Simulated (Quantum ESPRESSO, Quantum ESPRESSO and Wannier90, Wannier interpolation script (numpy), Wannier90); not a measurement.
**1T CrSe2 monolayer: intrinsic Hall effects**

Aim: the intrinsic anomalous Hall and Nernst conductivities of 1T CrSe2 monolayer, and how far they are converged.

Method: PBE, plane waves, spinors with spin–orbit coupling; Wannier interpolation, in Quantum ESPRESSO and Wannier90.

## 1. Starting point

The cell holds 3 atoms: 1 Cr and 2 Se. Cell: a = 3.553 Å, b = 3.553 Å, c = 15.990 Å, α = 90.0°, β = 90.0°, γ = 120.0°. own sheet built from covalent radii, 13 A of vacuum; start for a relaxation. Vacuum lies along c.

 

## 2. Coarse relaxation

The built sheet is only a guess, so atoms and in-plane cell are relaxed first, cheaply: no spin–orbit coupling and a coarse mesh. The height of the cell is held.

File relax.in:

```
&control
  calculation = 'vc-relax', prefix = 'w', outdir = './tmp', pseudo_dir = './pseudo', forc_conv_thr = 2e-03, etot_conv_thr = 1e-5, nstep = 45
/
&system
  ibrav = 0, nat = 3, ntyp = 2
  ecutwfc = 85
  occupations = 'smearing', smearing = 'fd', degauss = 0.003675
  nspin = 2
  starting_magnetization(1) = 0.321
/
&electrons
  conv_thr = 1e-09, mixing_beta = 0.4, electron_maxstep = 100
/
&ions
/
&cell
  cell_dofree = '2Dxy', press_conv_thr = 2.0
/
CELL_PARAMETERS angstrom
 3.5534800000 0.0000000000 0.0000000000
 -1.7767400000 3.0774040000 0.0000000000
 0.0000000000 0.0000000000 15.9900000000
ATOMIC_SPECIES
 Cr 1.0 Cr.upf
 Se 1.0 Se.upf
ATOMIC_POSITIONS crystal
 Cr 0.0000000000 0.0000000000 0.5000000000
 Se 0.3333333300 0.6666666700 0.5934616400
 Se 0.6666666700 0.3333333300 0.4065383600
K_POINTS automatic
 5 5 1 0 0 0
```

The run is started by

```
OMP_NUM_THREADS=1 mpirun -n 4 pw.x -nk 4 -in relax.in > relax.out
```

Output:

```text
[excerpt: banner, timings and solver notes left out]
Program PWSCF v.7.5 starts
     bravais-lattice index     =            0
     lattice parameter (alat)  =       6.7151  a.u.
     unit-cell volume          =    1180.0039 (a.u.)^3
     number of atoms/cell      =            3
     number of atomic types    =            2
     number of electrons       =        46.00
     number of Kohn-Sham states=           28
[...]
Called by *egterg:
     Called by h_psi:
                                        0.00s GPU  (    1592 calls)
     General routines
     Parallel routines
=------------------------------------------------------------------------------=
   JOB DONE.
=------------------------------------------------------------------------------=
=------------------------------------------------------------------------------=
   JOB DONE.
=------------------------------------------------------------------------------=
[key lines of the parts left out:]
!    total energy              =    -663.05475441 Ry
total magnetization       =     2.17 Bohr mag/cell
the Fermi energy is     0.1408 ev
convergence has been achieved in  15 iterations
```

Elapsed: 5.5 min, on 4 MPI ranks of Arm Neoverse V1, shared host; 22 min of CPU time.

Over 11 geometries the lattice constant goes from 3.553 to 3.472 Å and the thickness between the outer atoms from 2.99 to 2.97 Å; the total force ends at 2.0e-4 eV/Å.

## 3. Relaxation

A finer mesh and a tighter force limit finish the relaxation; a new start also renews the basis for the changed cell.

File relax.in:

```
&control
  calculation = 'vc-relax', prefix = 'w', outdir = './tmp', pseudo_dir = './pseudo', forc_conv_thr = 4e-04, etot_conv_thr = 1e-5, nstep = 45
/
&system
  ibrav = 0, nat = 3, ntyp = 2
  ecutwfc = 85
  occupations = 'smearing', smearing = 'fd', degauss = 0.003675
  nspin = 2
  starting_magnetization(1) = 0.321
/
&electrons
  conv_thr = 1e-09, mixing_beta = 0.4, electron_maxstep = 100
/
&ions
/
&cell
  cell_dofree = '2Dxy', press_conv_thr = 0.5
/
CELL_PARAMETERS angstrom
 3.4717566687 0.0000000000 0.0000000000
 -1.7358783344 3.0066294709 0.0000000000
 0.0000000000 0.0000000000 15.9900000000
ATOMIC_SPECIES
 Cr 1.0 Cr.upf
 Se 1.0 Se.upf
ATOMIC_POSITIONS crystal
 Cr 0.0000000000 0.0000000000 0.5000000000
 Se 0.3333333333 0.6666666667 0.5927196062
 Se 0.6666666667 0.3333333333 0.4072803938
K_POINTS automatic
 7 7 1 0 0 0
```

Output:

```text
[excerpt: banner, timings and solver notes left out]
[banner, memory and clock lines left out]
     bravais-lattice index     =            0
     lattice parameter (alat)  =       6.5607  a.u.
     unit-cell volume          =    1126.3523 (a.u.)^3
     number of atoms/cell      =            3
     number of atomic types    =            2
     number of electrons       =        46.00
[...]
-0.00000168  -0.00000000   0.00000000           -0.25       -0.00        0.00
  -0.00000000  -0.00000168   0.00000000           -0.00       -0.25        0.00
   0.00000000   0.00000000  -0.00000566            0.00        0.00       -0.83
     XML data file, charge density, pseudopotentials, collected wavefunctions
                                        0.00s GPU  (    1638 calls)
                                        0.00s GPU  (    1638 calls)
[key lines of the parts left out:]
!    total energy              =    -663.05531765 Ry
total magnetization       =     2.26 Bohr mag/cell
the Fermi energy is     0.3289 ev
convergence has been achieved in  16 iterations
```

Run time: 5.3 min. Hardware: 4 MPI ranks.

Over 9 geometries the lattice constant goes from 3.472 to 3.455 Å and the thickness between the outer atoms from 2.97 to 3.00 Å; the total force ends at 0.011 eV/Å.

## 4. The state with spin–orbit coupling

Anomalous and spin Hall currents need spin–orbit coupling here, so the states are spinors from the start. The run fixes the density and the energy scale for the windows of the Wannier step. With the coupling on, the direction of the moments lowers the symmetry and decides which components may be finite.

Starting order: parallel moments, majority spin along (0.00, 0.00, 1.00).

File scf.in:

```
&control
  calculation = 'scf', prefix = 'w', outdir = './tmp', pseudo_dir = './pseudo'
/
&system
  ibrav = 0, nat = 3, ntyp = 2
  ecutwfc = 80
  occupations = 'smearing', smearing = 'fd', degauss = 0.003675
  nbnd = 59
  noncolin = .true., lspinorb = .true.
  starting_magnetization(1) = 0.321, angle1(1) = 0.0000, angle2(1) = 0.0000
/
&electrons
  conv_thr = 1e-09, mixing_beta = 0.7, mixing_mode = 'local-TF', electron_maxstep = 100
/
CELL_PARAMETERS angstrom
 3.45522246 0.00000000 0.00000000
 -1.72761123 2.99231043 0.00000000
 0.00000000 0.00000000 15.99000000
ATOMIC_SPECIES
 Cr 1.0 Cr.upf
 Se 1.0 Se.upf
ATOMIC_POSITIONS crystal
 Cr 0.00000000 -0.00000000 0.50000000
 Se 0.33333333 0.66666667 0.59378858
 Se 0.66666667 0.33333333 0.40621142
K_POINTS automatic
 7 7 1 0 0 0
```

The run is started by

```
OMP_NUM_THREADS=1 mpirun -n 4 pw.x -nk 4 -in scf.in > scf.out
```

Output:

```text
[excerpt: banner, timings and solver notes left out]
[banner, memory and clock lines left out]
     bravais-lattice index     =            0
     lattice parameter (alat)  =       6.5294  a.u.
     unit-cell volume          =    1115.6494 (a.u.)^3
     number of atoms/cell      =            3
     number of atomic types    =            2
     number of electrons       =        46.00
     number of Kohn-Sham states=           59
     kinetic-energy cutoff     =      80.0000  Ry
     charge density cutoff     =     320.0000  Ry
     scf convergence threshold =      1.0E-09
     mixing beta               =       0.7000
     number of iterations used =            8  local-TF  mixing
     Exchange-correlation= PBE
                           (   1   4   3   4   0   0   0)
     Noncollinear calculation with spin-orbit
     celldm(1)=   6.529424  celldm(2)=   0.000000  celldm(3)=   0.000000
     celldm(4)=   0.000000  celldm(5)=   0.000000  celldm(6)=   0.000000
     crystal axes: (cart. coord. in units of alat)
               a(1) = (   1.000000   0.000000   0.000000 )
               a(2) = (  -0.500000   0.866025   0.000000 )
               a(3) = (   0.000000   0.000000   4.627777 )
     reciprocal axes: (cart. coord. in units 2 pi/alat)
               b(1) = (  1.000000  0.577350 -0.000000 )
               b(2) = (  0.000000  1.154701  0.000000 )
               b(3) = (  0.000000 -0.000000  0.216086 )
     PseudoPot. # 1 for Cr read from file:
     ./pseudo/Cr.upf
     Pseudo is Norm-conserving + core correction, Zval = 14.0
     Generated using ONCVPSP code by D. R. Hamann
     PseudoPot. # 2 for Se read from file:
     ./pseudo/Se.upf
     Pseudo is Norm-conserving + core correction, Zval = 16.0
     Generated using ONCVPSP code by D. R. Hamann
     atomic species   valence    mass     pseudopotential
     Cr               14.00     1.00000     Cr( 1.00)
     Se               16.00     1.00000     Se( 1.00)
     12 Sym. Ops., with inversion, found
   Cartesian axes
     site n.     atom                  positions (alat units)
         1        Cr     tau(   1) = (   0.0000000   0.0000000   2.3138886  )
         2        Se     tau(   2) = (  -0.0000000   0.5773503   2.7479213  )
         3        Se     tau(   3) = (   0.5000000   0.2886751   1.8798560  )
     number of k points=     8  Fermi-Dirac smearing, width (Ry)=  0.0037
                       cart. coord. in units 2pi/alat
        k(    1) = (   0.0000000   0.0000000   0.0000000), wk =   0.0204082
[... cut ...]
   -43.2901 -41.0575 -40.7497 -40.4635 -12.8727 -12.7561 -12.1494 -11.9765
    -3.6189  -3.3651  -3.2588  -2.8973  -2.4846  -2.0471  -1.9846  -1.6393
    -1.4104  -0.7767  -0.6551  -0.3862  -0.3101   0.4401   0.6810   2.0642
     2.3405   2.3986   2.4373   2.9167   3.2921   3.4432   6.1868   6.2481
     6.5553   6.6322   7.7148
          k = 0.1429 0.4124 0.0000 ( 13499 PWs)   bands (ev):
   -72.2279 -69.4451 -47.4987 -47.4984 -47.4625 -47.4621 -47.4205 -47.4200
   -47.4102 -47.4095 -46.6262 -46.6260 -46.5720 -46.5715 -46.5574 -46.5566
   -46.5325 -46.5311 -46.5186 -46.5179 -46.5098 -46.5094 -44.0529 -43.7056
   -43.2980 -41.0659 -40.7467 -40.4726 -12.2451 -12.1018 -11.8587 -11.6896
    -4.1210  -3.8625  -3.6435  -3.4913  -2.7303  -2.3899  -2.2681  -1.9067
    -1.8335  -1.4284  -1.1450  -0.9610  -0.4786   0.0878   0.3772   1.9816
     2.0484   2.5965   2.7522   2.9223   3.3075   3.9226   6.6252   6.8717
     7.4491   7.5013   7.7305
          k = 0.1429 0.5774 0.0000 ( 13484 PWs)   bands (ev):
   -72.2275 -69.4447 -47.4986 -47.4982 -47.4625 -47.4619 -47.4205 -47.4199
   -47.4102 -47.4094 -46.6261 -46.6257 -46.5719 -46.5711 -46.5576 -46.5565
   -46.5328 -46.5310 -46.5186 -46.5178 -46.5098 -46.5093 -44.0561 -43.7043
   -43.3014 -41.0696 -40.7453 -40.4767 -11.8264 -11.7994 -11.6552 -11.6423
    -4.7692  -4.5251  -3.7910  -3.7565  -2.6176  -2.3859  -2.0308  -1.8929
    -1.8245  -1.5994  -1.4714  -1.4193  -0.3472  -0.1176   0.1028   1.8755
     2.2869   2.6987   2.7513   2.9871   3.5023   3.9979   6.4158   6.8050
     7.1890   7.2931   8.6252
          k = 0.2857 0.4949 0.0000 ( 13429 PWs)   bands (ev):
   -72.2274 -69.4446 -47.4985 -47.4982 -47.4623 -47.4619 -47.4204 -47.4200
   -47.4100 -47.4096 -46.6260 -46.6257 -46.5718 -46.5711 -46.5574 -46.5567
   -46.5325 -46.5314 -46.5183 -46.5179 -46.5096 -46.5093 -44.0568 -43.7040
   -43.3024 -41.0703 -40.7450 -40.4779 -11.8144 -11.7037 -11.6501 -11.5364
    -4.1815  -3.9610  -3.8406  -3.6131  -3.2385  -2.9780  -2.4111  -2.2581
    -2.1046  -1.8055  -1.7185  -1.4302  -0.3290  -0.0239   0.2211   1.9177
     2.4535   2.5795   2.6752   2.8278   3.2133   3.7773   6.9430   7.3616
     7.4465   7.7126   8.2947
     the Fermi energy is     0.3446 ev
!    total energy              =    -662.94640571 Ry
     estimated scf accuracy    <          2.5E-10 Ry
     smearing contrib. (-TS)   =      -0.00150274 Ry
     internal energy E=F+TS    =    -662.94490297 Ry
     The total energy is F=E-TS. E is the sum of the following terms:
     one-electron contribution =   -2165.29465065 Ry
     hartree contribution      =    1078.28258746 Ry
     xc contribution           =    -123.24232895 Ry
     ewald contribution        =     547.30948917 Ry
     total magnetization       =     0.00    -0.00     2.28 Bohr mag/cell
     absolute magnetization    =     3.20 Bohr mag/cell
     convergence has been achieved in  46 iterations
     XML data file, charge density, pseudopotentials, collected wavefunctions
                                        0.00s GPU  (     493 calls)
                                        0.00s GPU  (     493 calls)
```

Elapsed: 7 min, on 4 MPI ranks; 28 min of CPU time.

Numbers from this step:

| Item | Value |
| --- | --- |
| Fermi energy | 0.3446 eV |
| magnetization | 0, 0, 2.28 μB |
| absolute magnetization | 3.2 μB |

Spin moment in the sphere by atom:

```
atom  x (μB)  y (μB)  z (μB)  size
 Cr1    0.00    0.00    2.48  2.48
 Se2    0.00    0.00   -0.16  0.16
 Se3    0.00    0.00   -0.16  0.16
```

The run ends ferromagnetic, in the typed pattern.

## 5. Reference path

A path that lies mostly off the mesh serves as the test of the interpolation.

File bands.in:

```
&control
  calculation = 'bands', prefix = 'w', outdir = './tmp', pseudo_dir = './pseudo', verbosity = 'low'
/
&system
  ibrav = 0, nat = 3, ntyp = 2
  ecutwfc = 80
  occupations = 'smearing', smearing = 'fd', degauss = 0.003675
  nbnd = 59
  noncolin = .true., lspinorb = .true.
  starting_magnetization(1) = 0.321, angle1(1) = 0.0000, angle2(1) = 0.0000
/
&electrons
  conv_thr = 1e-09, mixing_beta = 0.7, mixing_mode = 'local-TF', electron_maxstep = 100, diago_full_acc = .true.
/
CELL_PARAMETERS angstrom
 3.45522246 0.00000000 0.00000000
 -1.72761123 2.99231043 0.00000000
 0.00000000 0.00000000 15.99000000
ATOMIC_SPECIES
 Cr 1.0 Cr.upf
 Se 1.0 Se.upf
ATOMIC_POSITIONS crystal
 Cr 0.00000000 -0.00000000 0.50000000
 Se 0.33333333 0.66666667 0.59378858
 Se 0.66666667 0.33333333 0.40621142
K_POINTS crystal_b
4
 0.00000000 0.00000000 0.00000000 10
 0.50000000 0.00000000 0.00000000 10
 0.33333333 0.33333333 0.00000000 10
 0.00000000 0.00000000 0.00000000 10
```

The run is started by

```
OMP_NUM_THREADS=1 mpirun -n 4 pw.x -nk 4 -in bands.in > bands.out
```

Output:

```text
[excerpt: banner, timings and solver notes left out]
[banner, memory and clock lines left out]
     bravais-lattice index     =            0
     lattice parameter (alat)  =       6.5294  a.u.
     unit-cell volume          =    1115.6494 (a.u.)^3
     number of atoms/cell      =            3
     number of atomic types    =            2
     number of electrons       =        46.00
     number of Kohn-Sham states=           59
     kinetic-energy cutoff     =      80.0000  Ry
     charge density cutoff     =     320.0000  Ry
     Exchange-correlation= PBE
[...]
-47.4101 -47.4099 -46.6273 -46.6268 -46.5738 -46.5724 -46.5568 -46.5566
   -46.5315 -46.5309 -46.5186 -46.5184 -46.5102 -46.5101 -44.0364 -43.7119
   -43.2799 -41.0467 -40.7536 -40.4515 -13.5055 -13.4100 -12.5010 -12.3249
    -4.3461  -4.0064  -2.3010  -2.2384  -1.4395  -1.2851  -0.9416  -0.8471
    -0.8330  -0.8175  -0.4005   0.9296   1.1385   1.2562   1.4662   1.8407
     1.8418   2.1544   3.2209   3.4512   4.0696   4.2330   5.0547   5.1435
     5.7357   5.7494   6.4933
     XML data file, pseudopotentials, collected wavefunctions
                                        0.00s GPU  (     590 calls)
                                        0.00s GPU  (     590 calls)
```

Run time: 4.2 min. Hardware: 4 MPI ranks.

## 6. States on the Wannier mesh

This interface needs every point of a uniform mesh, without symmetry, and many empty states for the outer window.

File nscf.in:

```
&control
  calculation = 'nscf', prefix = 'w', outdir = './tmp', pseudo_dir = './pseudo', verbosity = 'low'
/
&system
  ibrav = 0, nat = 3, ntyp = 2
  ecutwfc = 80
  occupations = 'smearing', smearing = 'fd', degauss = 0.003675
  nbnd = 122
  noncolin = .true., lspinorb = .true.
  starting_magnetization(1) = 0.321, angle1(1) = 0.0000, angle2(1) = 0.0000
  nosym = .true., noinv = .true.
/
&electrons
  conv_thr = 1e-09, mixing_beta = 0.7, mixing_mode = 'local-TF', electron_maxstep = 100, diago_full_acc = .true.
/
CELL_PARAMETERS angstrom
 3.45522246 0.00000000 0.00000000
 -1.72761123 2.99231043 0.00000000
 0.00000000 0.00000000 15.99000000
ATOMIC_SPECIES
 Cr 1.0 Cr.upf
 Se 1.0 Se.upf
ATOMIC_POSITIONS crystal
 Cr 0.00000000 -0.00000000 0.50000000
 Se 0.33333333 0.66666667 0.59378858
 Se 0.66666667 0.33333333 0.40621142
K_POINTS crystal
25
 0.0000000000 0.0000000000 0.0000000000 0.04000000
 0.0000000000 0.2000000000 0.0000000000 0.04000000
 0.0000000000 0.4000000000 0.0000000000 0.04000000
 ... (the rest of the uniform mesh)
```

The run is started by

```
OMP_NUM_THREADS=1 mpirun -n 4 pw.x -nk 4 -in nscf.in > nscf.out
```

Output:

```text
[excerpt: banner, timings and solver notes left out]
[banner, memory and clock lines left out]
     bravais-lattice index     =            0
     lattice parameter (alat)  =       6.5294  a.u.
     unit-cell volume          =    1115.6494 (a.u.)^3
     number of atoms/cell      =            3
     number of atomic types    =            2
     number of electrons       =        46.00
     number of Kohn-Sham states=          122
     kinetic-energy cutoff     =      80.0000  Ry
     charge density cutoff     =     320.0000  Ry
[...]
15.2711  15.2889  15.6535  15.7190  16.1884  16.2778  16.5955  16.6146
    17.2241  17.2314  17.8710  17.9076  17.9791  18.0420  18.3056  18.4015
    19.0186  19.0911  19.4331  19.4456  19.5343  19.5857  19.9778  20.2140
    20.8129  20.8706  21.0156  21.0853  22.0423  22.0659  22.3330  22.6007
    23.0140  23.0825
     the Fermi energy is     0.2543 ev
     (compare with:     0.3446 eV, computed in scf)
     XML data file, pseudopotentials, collected wavefunctions
                                        0.00s GPU  (     487 calls)
                                        0.00s GPU  (     487 calls)
```

Run time: 12 min. Hardware: 4 MPI ranks.

## 7. The interface to Wannier90

Overlaps between neighbouring points give spreads and the position operator; the spin matrices serve the spin current.

File pw2wan.in:

```
&inputpp
  outdir = './tmp', prefix = 'w', seedname = 'w'
  write_mmn = .true., write_amn = .true., write_spn = .true., spn_formatted = .true.
/
```

The run is started by

```
OMP_NUM_THREADS=1 mpirun -n 4 pw2wannier90.x -in pw2wan.in > pw2wannier90.out
```

Output:

```text
[excerpt: banner, timings and solver notes left out]
[banner, memory and clock lines left out]
     Reading nscf_save data
     ./tmp/w.save/
     IMPORTANT: XC functional enforced from input :
     Exchange-correlation= PBE
                           (   1   4   3   4   0   0   0)
     Any further DFT definition will be discarded
     Please, verify this is what you really want
     Reading collected, re-writing distributed wavefunctions
      Spin CASE ( non-collinear )
  Wannier mode is: standalone
  -----------------
  *** Reading nnkp
  -----------------
[...]
0.000000    0.000000    2.313889  2  1  1    1.000000
[... cut ...]
  *** Compute  A projections
  Number of local k points =       25
  AMN calculated
  ---------------
  *** Compute  M
  ---------------
  Number of local k points =       25
  MMN calculated
  ------------------
  *** Compute  Spin
  ------------------
  Number of local k points =       25
  SPIN calculated
  *** Orbital terms are not computed
  *** SHC terms are not computed
  ----------------
  *** Write bands
  ----------------
  *** Plot info is not printed
  *** Parity info is not printed
  ------------
  *** Stop pp
  ------------
     Internal routines:
     Internal routines:
```

It took 60 s on 4 MPI ranks; 4 min of CPU time.

[end of part 1 of 3]

[Logs and program files are shortened in this print: banners, set-up blocks, solver, clock and traceback lines can be left out without a mark of their own.]

[Logs are printed without paths, hosts, clocks, repeated set-up lines and the standing remarks that a program may print on its own settings, such as how far it seeks lower states.]

[Hosts, paths, dates, database ids (printed as entryN), source tags and the programs' standing remarks are cut or masked in the printed files.]

[Where a cell is said to come from a database of computed structures, the database is the Materials Project.]

[Lattice constants of own cells that a recipe calls measured were typed without a cited source.]
